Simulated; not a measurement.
# Photoemission of the MXene Ti3C2 with Cl ends, part 3 of 4

What would XPS and angle-resolved spectra of the MXene Ti3C2 with Cl ends look like?

DFT, PBE, plane-wave PAW, default files, scalar-relativistic.

So far: Starting point; Relaxing the atoms; Layer-resolved bands, DOS and potential.

In doubt: the core-hole state may not be the lowest (step 4), which bears on core levels.

## (3) Layer-resolved bands, DOS and potential (continued)

Share of each shell in the spectrum's area (%), by photon energy:

```tsv
shell	21.2 eV	40.8 eV	1486.7 eV	5950 eV	8047.8 eV
Cl 3s	0.0	3.6	43.5	69.3	73.2
Cl 3p	43.3	6.6	37.8	17.6	14.0
Ti 4s	0.1	0.4	3.1	6.2	6.9
Ti 3d	29.5	63.5	7.0	1.0	0.6
C 2s	2.0	5.5	7.7	5.6	5.1
C 2p	25.0	20.4	0.6	0.1	0.1
```

Cross sections used, in Mb an electron:

```tsv
shell	21.2 eV	40.8 eV	1486.7 eV	5950 eV	8047.8 eV
Cl 3s	-	0.19	0.0012	4.5e-5	2.0e-5
Cl 3p	2.7	0.12	3.8e-4	4.0e-6	1.4e-6
Ti 4s	0.081	0.061	2.3e-4	1.0e-5	4.7e-6
Ti 3d	2.5	2.0	9.2e-5	3.0e-7	7.8e-8
C 2s	0.58	0.56	3.1e-4	5.1e-6	2.0e-6
C 2p	2.7	0.84	9.8e-6	4.0e-8	1.2e-8
```

Regions along c: top from 13.4 to 19.6 Å, middle from 9.8 to 13.4 Å.

States with weight above 0.08 nearest the zero at K of the zone, within the window kept, -7.1 to 2.0 eV (levels that the program groups as degenerate share a row):

```tsv
E (eV)	weight, total	weight, top	weight, middle	spin
-2.70	2.00	0.38	1.23	down
-2.70	2.00	0.38	1.23	up
0.73	2.00	0.65	0.69	down
0.73	2.00	0.65	0.69	up
0.84	1.00	0.32	0.37	down
0.84	1.00	0.32	0.37	up
1.21	1.00	0.44	0.12	down
1.21	1.00	0.44	0.12	up
1.34	2.00	0.81	0.38	down
1.34	2.00	0.81	0.38	up
```

States with weight above 0.08 nearest the zero at Γ of the zone, within the window kept, -7.1 to 2.0 eV (levels that the program groups as degenerate share a row):

```tsv
E (eV)	weight, total	weight, top	weight, middle	spin
-1.60	2.00	0.62	0.76	down
-1.60	2.00	0.62	0.76	up
-0.15	2.00	0.49	1.02	down
-0.15	2.00	0.49	1.02	up
0.49	1.00	0.19	0.62	down
0.49	1.00	0.19	0.62	up
0.70	2.00	0.81	0.37	down
0.70	2.00	0.81	0.37	up
1.37	2.00	0.51	0.97	down
1.37	2.00	0.51	0.97	up
```

The largest force component on a free atom is 0.002 eV/Å, so the atoms are at rest for these settings too. The starting moments died away, so the state found is non-magnetic. At the Fermi level the DOS is 2.15 states/eV a cell, and on the broadened curves Ti 3d holds 86 % of the total there.

## (4) Core holes

System of this step: Ti3C2Cl2. The cell holds 28 atoms: 8 Cl, 12 Ti and 8 C. Cell: a = 6.380 Å, b = 6.380 Å, c = 23.200 Å, α = 90.0°, β = 90.0°, γ = 120.0°. It derives from Ti3C2. How the cell was made: MXene sheet; termination: Cl; lattice typed at the start. Regions: L1, 4 atoms (4 Cl); L2, 4 atoms (4 Ti); L3, 4 atoms (4 C); in, 8 atoms (4 Ti and 4 C); rest, 8 atoms (4 Ti and 4 Cl). Vacuum lies along c.

XPS shifts tell sites apart. Each chosen atom gets a core hole in a self-consistent pass of its own, in a cell repeated 2×2×1 to part the hole from its images.

input.yaml reads:

```yaml
crystal:
  lattice:
    - [6.3797978014, 0.0, 0.0]
    - [-3.1898989007, 5.525066967, 0.0]
    - [0.0, 0.0, 23.2]
  atoms:
    - { symbol: Cl, position: [0.3333333333, 0.1666666667, 0.6722792388] }
    - { symbol: Cl, position: [0.3333333333, 0.6666666667, 0.6722792388] }
    - { symbol: Cl, position: [0.8333333333, 0.1666666667, 0.6722792388] }
    - { symbol: Cl, position: [0.8333333333, 0.6666666667, 0.6722792388] }
    - { symbol: Ti, position: [0.1666666667, 0.3333333333, 0.5987479232], spin: -0.6 }
    - { symbol: Ti, position: [0.1666666667, 0.8333333333, 0.5987479232], spin: -0.6 }
    - { symbol: Ti, position: [0.6666666667, 0.3333333333, 0.5987479232], spin: -0.6 }
    - { symbol: Ti, position: [0.6666666667, 0.8333333333, 0.5987479232], spin: -0.6 }
    - { symbol: C, position: [0.0, 0.0, 0.55446171] }
    - { symbol: C, position: [0.0, 0.5, 0.55446171] }
    - { symbol: C, position: [0.5, 0.0, 0.55446171] }
    - { symbol: C, position: [0.5, 0.5, 0.55446171] }
    - { symbol: Ti, position: [0.3333333333, 0.1666666667, 0.5], spin: -0.6 }
    - { symbol: Ti, position: [0.3333333333, 0.6666666667, 0.5], spin: -0.6 }
    - { symbol: Ti, position: [0.8333333333, 0.1666666667, 0.5], spin: -0.6 }
    - { symbol: Ti, position: [0.8333333333, 0.6666666667, 0.5], spin: -0.6 }
    - { symbol: C, position: [0.1666666667, 0.3333333333, 0.44553829] }
    - { symbol: C, position: [0.1666666667, 0.8333333333, 0.44553829] }
    - { symbol: C, position: [0.6666666667, 0.3333333333, 0.44553829] }
    - { symbol: C, position: [0.6666666667, 0.8333333333, 0.44553829] }
    - { symbol: Ti, position: [0.0, 0.0, 0.4012520768], spin: -0.6 }
    - { symbol: Ti, position: [0.0, 0.5, 0.4012520768], spin: -0.6 }
    - { symbol: Ti, position: [0.5, 0.0, 0.4012520768], spin: -0.6 }
    - { symbol: Ti, position: [0.5, 0.5, 0.4012520768], spin: -0.6 }
    - { symbol: Cl, position: [0.3333333333, 0.1666666667, 0.3277207612] }
    - { symbol: Cl, position: [0.3333333333, 0.6666666667, 0.3277207612] }
    - { symbol: Cl, position: [0.8333333333, 0.1666666667, 0.3277207612] }
    - { symbol: Cl, position: [0.8333333333, 0.6666666667, 0.3277207612] }
magnetization:
  spin_polarized: true
kpoints:
  mp_grid: { grid: [6, 6, 1] }
scf:
  occupations: { method: fermi_dirac, width: 0.05 }
  n_extra_bands: 8
hamiltonian:
  xc: pbe
  pseudopotentials: { kind: paw }
output:
  forces: true
  write_potential: true
  volumetric_format: []
  core_levels:
    shells: { C: "1s", Ti: "2p", Cl: "2p" }
    counted_from: fermi_level
```

Launch:

```bash
$ dft run input.yaml --threads 4 --pin off --max-ram 12288MiB --backend cpu --events-out ev --progress --plain --runs-dir out
```

Numbers of over 12 decimals in the logs are rounded to 6 here.

Output:

```text
Warning: the band count 124 (scf.n_extra_bands) hosts the net moment |M| = 7.2000 μB (N_el = 232) but caps the reachable moment at 2·n_bands − N_el = 16.0000 μB, below the 148 bands that the automatic rule leaves for it — a moment growing past the seed, or the majority channel's smearing tail, pins there with fewer empty majority states than that count leaves; raise or omit scf.n_extra_bands unless the cap is intended
[...]
Crystal: 28 atoms, lattice volume = 817.772 Å³
Basis set: ecut = 420 eV, 16025 PW (Γ), exchange–correlation on 90×90×320 points (8 copies of the dense FFT grid, shifted against one another)
Bands: 124, of which v1, the nominal top of the filled ones, is band 116 counted from 1 (115 counted from 0)
Symmetry: 48 space group operations
[...]
k-points: 7 of 36
[...]
Starting moments: Σ|m| = 7.2 μB on 12 of 28 sites
[...]
SCF iter   1: F=—  HF=-40704.463705 eV  |F-HF|=—  |Δ(HF+E_count)|=         —  Δρ=5.67e-2 (↑4.17e-2 ↓5.67e-2)  dr2=1.73e2  dr2_m=2.09e0  M=-1.249 μB ∫|m|=1.977 μB  β_m=0.30  ethr=3.10e-3  ⟨swp⟩=7.6  Hψ=8153  notcnv=0
[...]
SCF iter   7: F=—  HF=-40674.012957 eV  |F-HF|=—  |Δ(HF+E_count)|=   1.91e-2  Δρ=3.17e-3 (↑3.17e-3 ↓2.93e-3)  dr2=1.54e-3  dr2_m=6.97e-2  M=-0.423 μB ∫|m|=0.743 μB  β_m=0.30  ethr=1.28e-6  ⟨swp⟩=2.6  Hψ=3394  notcnv=0
[...]
spin-set hold released at iteration 7 (site moments contracting): the magnetisation degrees of freedom join the quasi-Newton model from the next iteration; the mixer history was flushed
SCF iter   8: F=—  HF=-40674.024180 eV  |F-HF|=—  |Δ(HF+E_count)|=   1.12e-2  Δρ=2.43e-3 (↑2.43e-3 ↓2.34e-3)  dr2=2.02e-4  dr2_m=4.26e-2  M=-0.348 μB ∫|m|=0.622 μB  β_m=0.63  ethr=6.63e-7  ⟨swp⟩=2.6  Hψ=2971  notcnv=0
[...]
SCF iter  16: F=-40674.044508 eV  HF=-40674.044508 eV  |F-HF|=1.60e-10  |Δ(HF+E_count)|=  7.13e-10  Δρ=9.09e-8 (↑7.64e-8 ↓9.09e-8)  dr2=5.05e-11  dr2_m=4.01e-11  M=0.000 μB ∫|m|=0.000 μB  ethr=1.00e-12  ⟨swp⟩=5.0  Hψ=10320  notcnv=0
SCF 1 converged in 16 iterations: F = -40674.044508 eV  dr2 = 5.05e-11
[...]
── core hole 1/4: 2p of Cl 0 ──
── 2p of Cl 0: 199.384 eV over the cell without the hole, in 13 iterations ──
── core hole 2/4: 2p of Ti 4 ──
── 2p of Ti 4: 454.669 eV over the cell without the hole, in 14 iterations ──
── core hole 3/4: 1s of C 8 ──
── 1s of C 8: 281.602 eV over the cell without the hole, in 12 iterations ──
── core hole 4/4: 2p of Ti 12 ──
── 2p of Ti 12: 454.475 eV over the cell without the hole, in 13 iterations ──
SCF converged after 16 iterations
Magnetization: 0.0000 μB (116.0000 up, 116.0000 down)
Absolute magnetization: 0.0000 μB (∫|ρ↑−ρ↓|, with the PAW one-centre terms)
[...]
Per-site moments (μB) at R_I (Å): [(-2.368443277700663e-7, 1.035531), (-2.368443278557825e-7, 1.035531), (-2.3684432776685018e-7, 1.035531), (-2.368443277994967e-7, 1.035531), (1.253853376003584e-6, 0.869921), (1.2538533758892026e-6, 0.869921), (1.2538533760621312e-6, 0.869921), (1.2538533759082035e-6, 0.869921), (4.152104632361286e-8, 0.869921), (4.1521046306049666e-8, 0.869921), (4.1521046334723955e-8, 0.869921), ( [...]
Free energy (F): -40674.044508 eV
[...]
Internal energy: -40673.973008 eV  (E = F + TS)
E sigma→0 (E₀):  -40674.008758 eV
Entropy (-TS):   -0.071500 eV (-2.554 meV/atom)
Fermi energy:    3.158591 eV
[...]
--- Forces (eV/Å), atoms counted from 1 ---
  atom   1  Cl    -0.00000000    -0.00000000     0.00040819
  atom   2  Cl    -0.00000000    -0.00000000     0.00040819
  atom   3  Cl    -0.00000000    -0.00000000     0.00040819
  atom   4  Cl     0.00000000    -0.00000000     0.00040819
  atom   5  Ti     0.00000000     0.00000000    -0.00107628
  atom   6  Ti    -0.00000000     0.00000000    -0.00107628
  atom   7  Ti     0.00000000     0.00000000    -0.00107628
  atom   8  Ti    -0.00000000     0.00000000    -0.00107628
  atom   9  C     -0.00000000     0.00000000     0.00188997
  atom  10  C      0.00000000     0.00000000     0.00188997
  atom  11  C      0.00000000     0.00000000     0.00188997
  atom  12  C      0.00000000     0.00000000     0.00188997
  atom  13  Ti     0.00000000     0.00000000    -0.00000000
  atom  14  Ti    -0.00000000     0.00000000     0.00000000
  atom  15  Ti    -0.00000000    -0.00000000     0.00000000
  atom  16  Ti    -0.00000000    -0.00000000     0.00000000
  atom  17  C      0.00000000    -0.00000000    -0.00188997
  atom  18  C     -0.00000000    -0.00000000    -0.00188997
  atom  19  C      0.00000000    -0.00000000    -0.00188997
  atom  20  C      0.00000000    -0.00000000    -0.00188997
  atom  21  Ti    -0.00000000    -0.00000000     0.00107628
  atom  22  Ti    -0.00000000    -0.00000000     0.00107628
  atom  23  Ti    -0.00000000    -0.00000000     0.00107628
  atom  24  Ti     0.00000000    -0.00000000     0.00107628
  atom  25  Cl     0.00000000     0.00000000    -0.00040819
  atom  26  Cl     0.00000000     0.00000000    -0.00040819
  atom  27  Cl     0.00000000     0.00000000    -0.00040819
  atom  28  Cl     0.00000000     0.00000000    -0.00040819
  max |Σ_I F_I| component: 1.45e-17 eV/Å
--- Band table (eV; the first three rows and the last of 14) ---
  k-point 0 ↑: bands = [... 112 lower, 1.2663, 1.5566, 1.5566, 3.0047, 3.0047, 3.6509, 3.8570, 3.8570, ... 4 higher]
  k-point 1 ↑: bands = [... 112 lower, 1.4008, 1.8485, 1.8485, 2.9179, 3.1488, 3.6285, 3.9492, 3.9639, ... 4 higher]
  k-point 2 ↑: bands = [... 112 lower, 1.6464, 2.5435, 2.5461, 2.5461, 3.4754, 3.6882, 3.8740, 3.8740, ... 4 higher]
  k-point 6 ↓: bands = [... 112 lower, 2.7779, 2.7779, 2.7779, 3.0196, 3.0196, 3.0196, 3.8905, 3.8905, ... 4 higher]
--- Core levels from the Fermi level (as output.core_levels.counted_from types it; a hole's nearest image at 6.4 Å) ---
  atom         alike  shell      binding/eV   shift/eV difference/eV images/eV   SCF
  Cl 0             8     2p         199.384     +0.000       199.384         –    13
  Ti 4             8     2p         454.669     +0.000       454.669         –    14
  C 8              8     1s         281.602     +0.000       281.602         –    12
  Ti 12            4     2p         454.475     -0.194       454.475         –    13
  the dataset of Cl with a 2p hole: scattering error 0.000 eV (0.001 eV in the local channel); free atom: scalar-relativistic, large and small components
  the two lines of Cl's 2p: 2p1/2 +1.086 eV and 2p3/2 -0.543 eV off its levels, 1 : 2 in strength
  the dataset of Ti with a 2p hole: scattering error 0.003 eV; free atom: scalar-relativistic, large and small components
  the two lines of Ti's 2p: 2p1/2 +3.743 eV and 2p3/2 -1.871 eV off its levels, 1 : 2 in strength
  the dataset of C with a 1s hole: scattering error 0.003 eV (0.001 eV in the local channel); free atom: scalar-relativistic, large and small components
  Cl 0 2p: seeded_moment_not_kept
  C 8 1s: seeded_moment_not_kept
  Ti 12 2p: seeded_moment_not_kept
```

It took 5.5 min on 4 threads of Arm Neoverse V1, shared host; peak memory 3.6 GiB.

Numbers from this step:

| Property | Result |
| --- | --- |
| free energy | -40674.0445 eV |
| energy at zero smearing | -40674.0088 eV |
| smearing term TS | 0.07150 eV |
| symmetry operations | 48 |

Levels are total-energy differences with one electron taken from the core. The electron goes to the Fermi level, so the difference is a binding energy from E_F. The hole's nearest image is 6.4 Å away.

```tsv
atom	region	shell	level (eV)	shift (eV)	potential at nucleus, shift (V)	j lines (eV)	doubts
Cl1	layer 1	2p	199.38	-	+0.00	200.47 / 198.84	seeded moment not kept
Ti5	layer 2	2p	454.67	+0.19	+0.61	458.41 / 452.80	-
C9	layer 3	1s	281.60	-	+0.00	-	seeded moment not kept
Ti13	inner group	2p	454.48	+0.00	+0.00	458.22 / 452.60	seeded moment not kept
```

Levels of p, d and f shells are means over their two j lines, weighted by degeneracy; the splitting comes from the atom's own solve. Shifts count from the last listed atom of each element. A higher potential at the nucleus binds core electrons more tightly, so that column is a rough initial-state shift.

The Ti 2p lines of the listed atoms alone (other atoms of the cell aren't counted), as Gaussians 0.5 eV wide, no depth weighting. The intensity by Ti 2p level; read off at these points:

Ti 2p level (eV), intensity (%) and a bar:
```
  451.500          0 
  451.750          0 
  452.000          1 
  452.250         16 #####
  452.500         70 #####################
  452.689        100 ##############################
  452.750         98 #############################
  453.000         45 ##############
  453.250          6 ##
  453.500          0 
  453.750          0 
  454.000          0 
  454.250          0 
  454.500          0 
  454.750          0 
  455.000          0 
  455.250          0 
  455.500          0 
  455.750          0 
  456.000          0 
  456.250          0 
  456.500          0 
  456.750          0 
  457.000          0 
  457.250          0 
  457.500          0 
  457.750          3 #
  458.000         21 ######
  458.250         48 ##############
  458.327         50 ###############
  458.500         37 ###########
  458.750          9 ###
  459.000          1 
  459.250          0 
  459.500          0
```

The starting moments have collapsed: the run ends non-magnetic.

## (5) Maps in the surface zone

System of this step: Ti3C2Cl2. The cell holds 7 atoms: 2 Cl, 3 Ti and 2 C. Its edges and angles: a = 3.190 Å, b = 3.190 Å, c = 23.200 Å, α = 90.0°, β = 90.0°, γ = 120.0°. It derives from Ti3C2. How the cell was made: MXene sheet; termination: Cl; lattice typed at the start. Regions: L1, 1 atom (1 Cl); L2, 1 atom (1 Ti); L3, 1 atom (1 C); in, 2 atoms (1 Ti and 1 C); rest, 2 atoms (1 Ti and 1 Cl). Vacuum lies along c.

Analysers record intensity over the zone at fixed energy, so the same weights are taken on a square grid of wave vectors.

input.yaml reads:

```yaml
crystal:
  lattice:
    - [3.1898989007, 0.0, 0.0]
    - [-1.5949494504, 2.7625334835, 0.0]
    - [0.0, 0.0, 23.2]
  atoms:
    - { symbol: Cl, position: [0.6666666667, 0.3333333333, 0.6722792388] }
    - { symbol: Ti, position: [0.3333333333, 0.6666666667, 0.5987479232], spin: -0.6 }
    - { symbol: C, position: [0.0, 0.0, 0.55446171] }
    - { symbol: Ti, position: [0.6666666667, 0.3333333333, 0.5], spin: -0.6 }
    - { symbol: C, position: [0.3333333333, 0.6666666667, 0.44553829] }
    - { symbol: Ti, position: [0.0, 0.0, 0.4012520768], spin: -0.6 }
    - { symbol: Cl, position: [0.6666666667, 0.3333333333, 0.3277207612] }
magnetization:
  spin_polarized: true
kpoints:
  mp_grid: { grid: [12, 12, 1] }
scf:
  occupations: { method: fermi_dirac, width: 0.05 }
  n_extra_bands: 7
hamiltonian:
  xc: pbe
  pseudopotentials: { kind: paw }
output:
  forces: true
  write_potential: true
  volumetric_format: []
  eigenstates:
    kpoints:
      - [0.2511599, -0.2740945, 0.0]
      - [0.3447649, -0.320897, 0.0]
      - [0.43837, -0.3676995, 0.0]
      - [-0.468025, -0.414502, 0.0]
      - [-0.37442, -0.4613045, 0.0]
      - [-0.280815, 0.491893, 0.0]
      # [... 83 more points ...]
      - [-0.093605, 0.0468025, 0.0]
      - [0.0, 0.0, 0.0]
    e_range: [-3.0, 1.5]
    unfold:
      supercell_matrix: [[1, 0, 0], [0, 1, 0], [0, 0, 1]]
      layers:
        axis: 3
        edges: [0.155307, 0.423395, 0.423495, 0.576504, 0.576604, 0.844693]
```

Output:

```text
[...]
Crystal: 7 atoms, lattice volume = 204.443 Å³
Basis set: ecut = 420 eV, 4013 PW (Γ), exchange–correlation on 48×48×320 points (8 copies of the dense FFT grid, shifted against one another)
Bands: 36, of which v1, the nominal top of the filled ones, is band 29 counted from 1 (28 counted from 0)
Symmetry: 12 space group operations
[...]
k-points: 19 of 144
[...]
Starting moments: Σ|m| = 1.8 μB on 3 of 7 sites
[...]
SCF iter   1: F=—  HF=-10177.660330 eV  |F-HF|=—  |Δ(HF+E_count)|=         —  Δρ=5.51e-2 (↑4.19e-2 ↓5.51e-2)  dr2=4.22e1  dr2_m=4.27e-1  M=-0.103 μB ∫|m|=0.287 μB  β_m=0.30  ethr=3.10e-3  ⟨swp⟩=7.9  Hψ=6485  notcnv=0
[...]
SCF iter  13: F=-10168.511127 eV  HF=-10168.511127 eV  |F-HF|=1.73e-10  |Δ(HF+E_count)|=  8.55e-10  Δρ=7.90e-8 (↑7.90e-8 ↓7.68e-8)  dr2=2.44e-11  dr2_m=4.95e-12  M=-0.000 μB ∫|m|=0.000 μB  ethr=1.00e-12  ⟨swp⟩=9.1  Hψ=9223  notcnv=0
SCF 1 converged in 13 iterations: F = -10168.511127 eV  dr2 = 2.44e-11
[...]
SCF converged after 13 iterations
Magnetization: -0.0000 μB (29.0000 up, 29.0000 down)
Absolute magnetization: 0.0000 μB (∫|ρ↑−ρ↓|, with the PAW one-centre terms)
[...]
Per-site moments (μB) at R_I (Å): [(-2.7901975731825975e-7, 1.035531), (-1.8096418767861172e-7, 0.869921), (5.132499601302532e-7, 0.869921), (-9.568930554100863e-7, 0.921296), (5.132499598806068e-7, 0.869921), (-1.8096418776410114e-7, 0.869921), (-2.790197577225953e-7, 1.035531)]
Free energy (F): -10168.511127 eV
[...]
Internal energy: -10168.493252 eV  (E = F + TS)
E sigma→0 (E₀):  -10168.502190 eV
Entropy (-TS):   -0.017875 eV (-2.554 meV/atom)
Fermi energy:    3.158589 eV
[...]
--- Forces (eV/Å), atoms counted from 1 ---
  atom   1  Cl     0.00000000    -0.00000000     0.00040715
  atom   2  Ti    -0.00000000     0.00000000    -0.00107517
  atom   3  C      0.00000000    -0.00000000     0.00188851
  atom   4  Ti     0.00000000    -0.00000000     0.00000000
  atom   5  C     -0.00000000     0.00000000    -0.00188851
  atom   6  Ti     0.00000000    -0.00000000     0.00107517
  atom   7  Cl    -0.00000000     0.00000000    -0.00040715
  max |Σ_I F_I| component: 1.39e-17 eV/Å
--- Band table (eV; the first three rows and the last of 38) ---
  k-point 0 ↑: bands = [... 25 lower, 1.0559, 1.5566, 1.5566, 3.0047, 3.0047, 3.6509, 3.8570, 3.8570, ... 3 higher]
  k-point 1 ↑: bands = [... 25 lower, 1.0471, 1.1646, 1.4008, 2.9179, 3.1488, 3.6285, 3.9492, 3.9639, ... 3 higher]
  k-point 2 ↑: bands = [... 25 lower, 0.4952, 0.9615, 1.1249, 2.5435, 3.4754, 3.6882, 4.0873, 4.1464, ... 3 higher]
  k-point 18 ↓: bands = [... 25 lower, -0.4678, 0.4606, 0.4606, 3.8905, 3.8905, 4.0031, 4.3671, 4.4980, ... 3 higher]
```

Wall time 22 s (4 threads); peak memory 0.98 GiB.

Numbers from this step:

| Property | Result |
| --- | --- |
| free energy | -10168.5111 eV |
| energy at zero smearing | -10168.5022 eV |
| smearing term TS | 0.01787 eV |
| symmetry operations | 12 |

[end of part 3 of 4]

[Logs are printed without paths, hosts, clocks, repeated set-up lines and the standing remarks that a program may print on its own settings, such as how far it seeks lower states.]

[Hosts, paths, dates, database ids (printed as entryN), source tags and the programs' standing remarks are cut or masked in the printed files.]

[Maps of the electrostatic potential energy from the program leave out the sawtooth potential of an applied field or a dipole correction, so their vacuum need not be flat; work functions include it.]
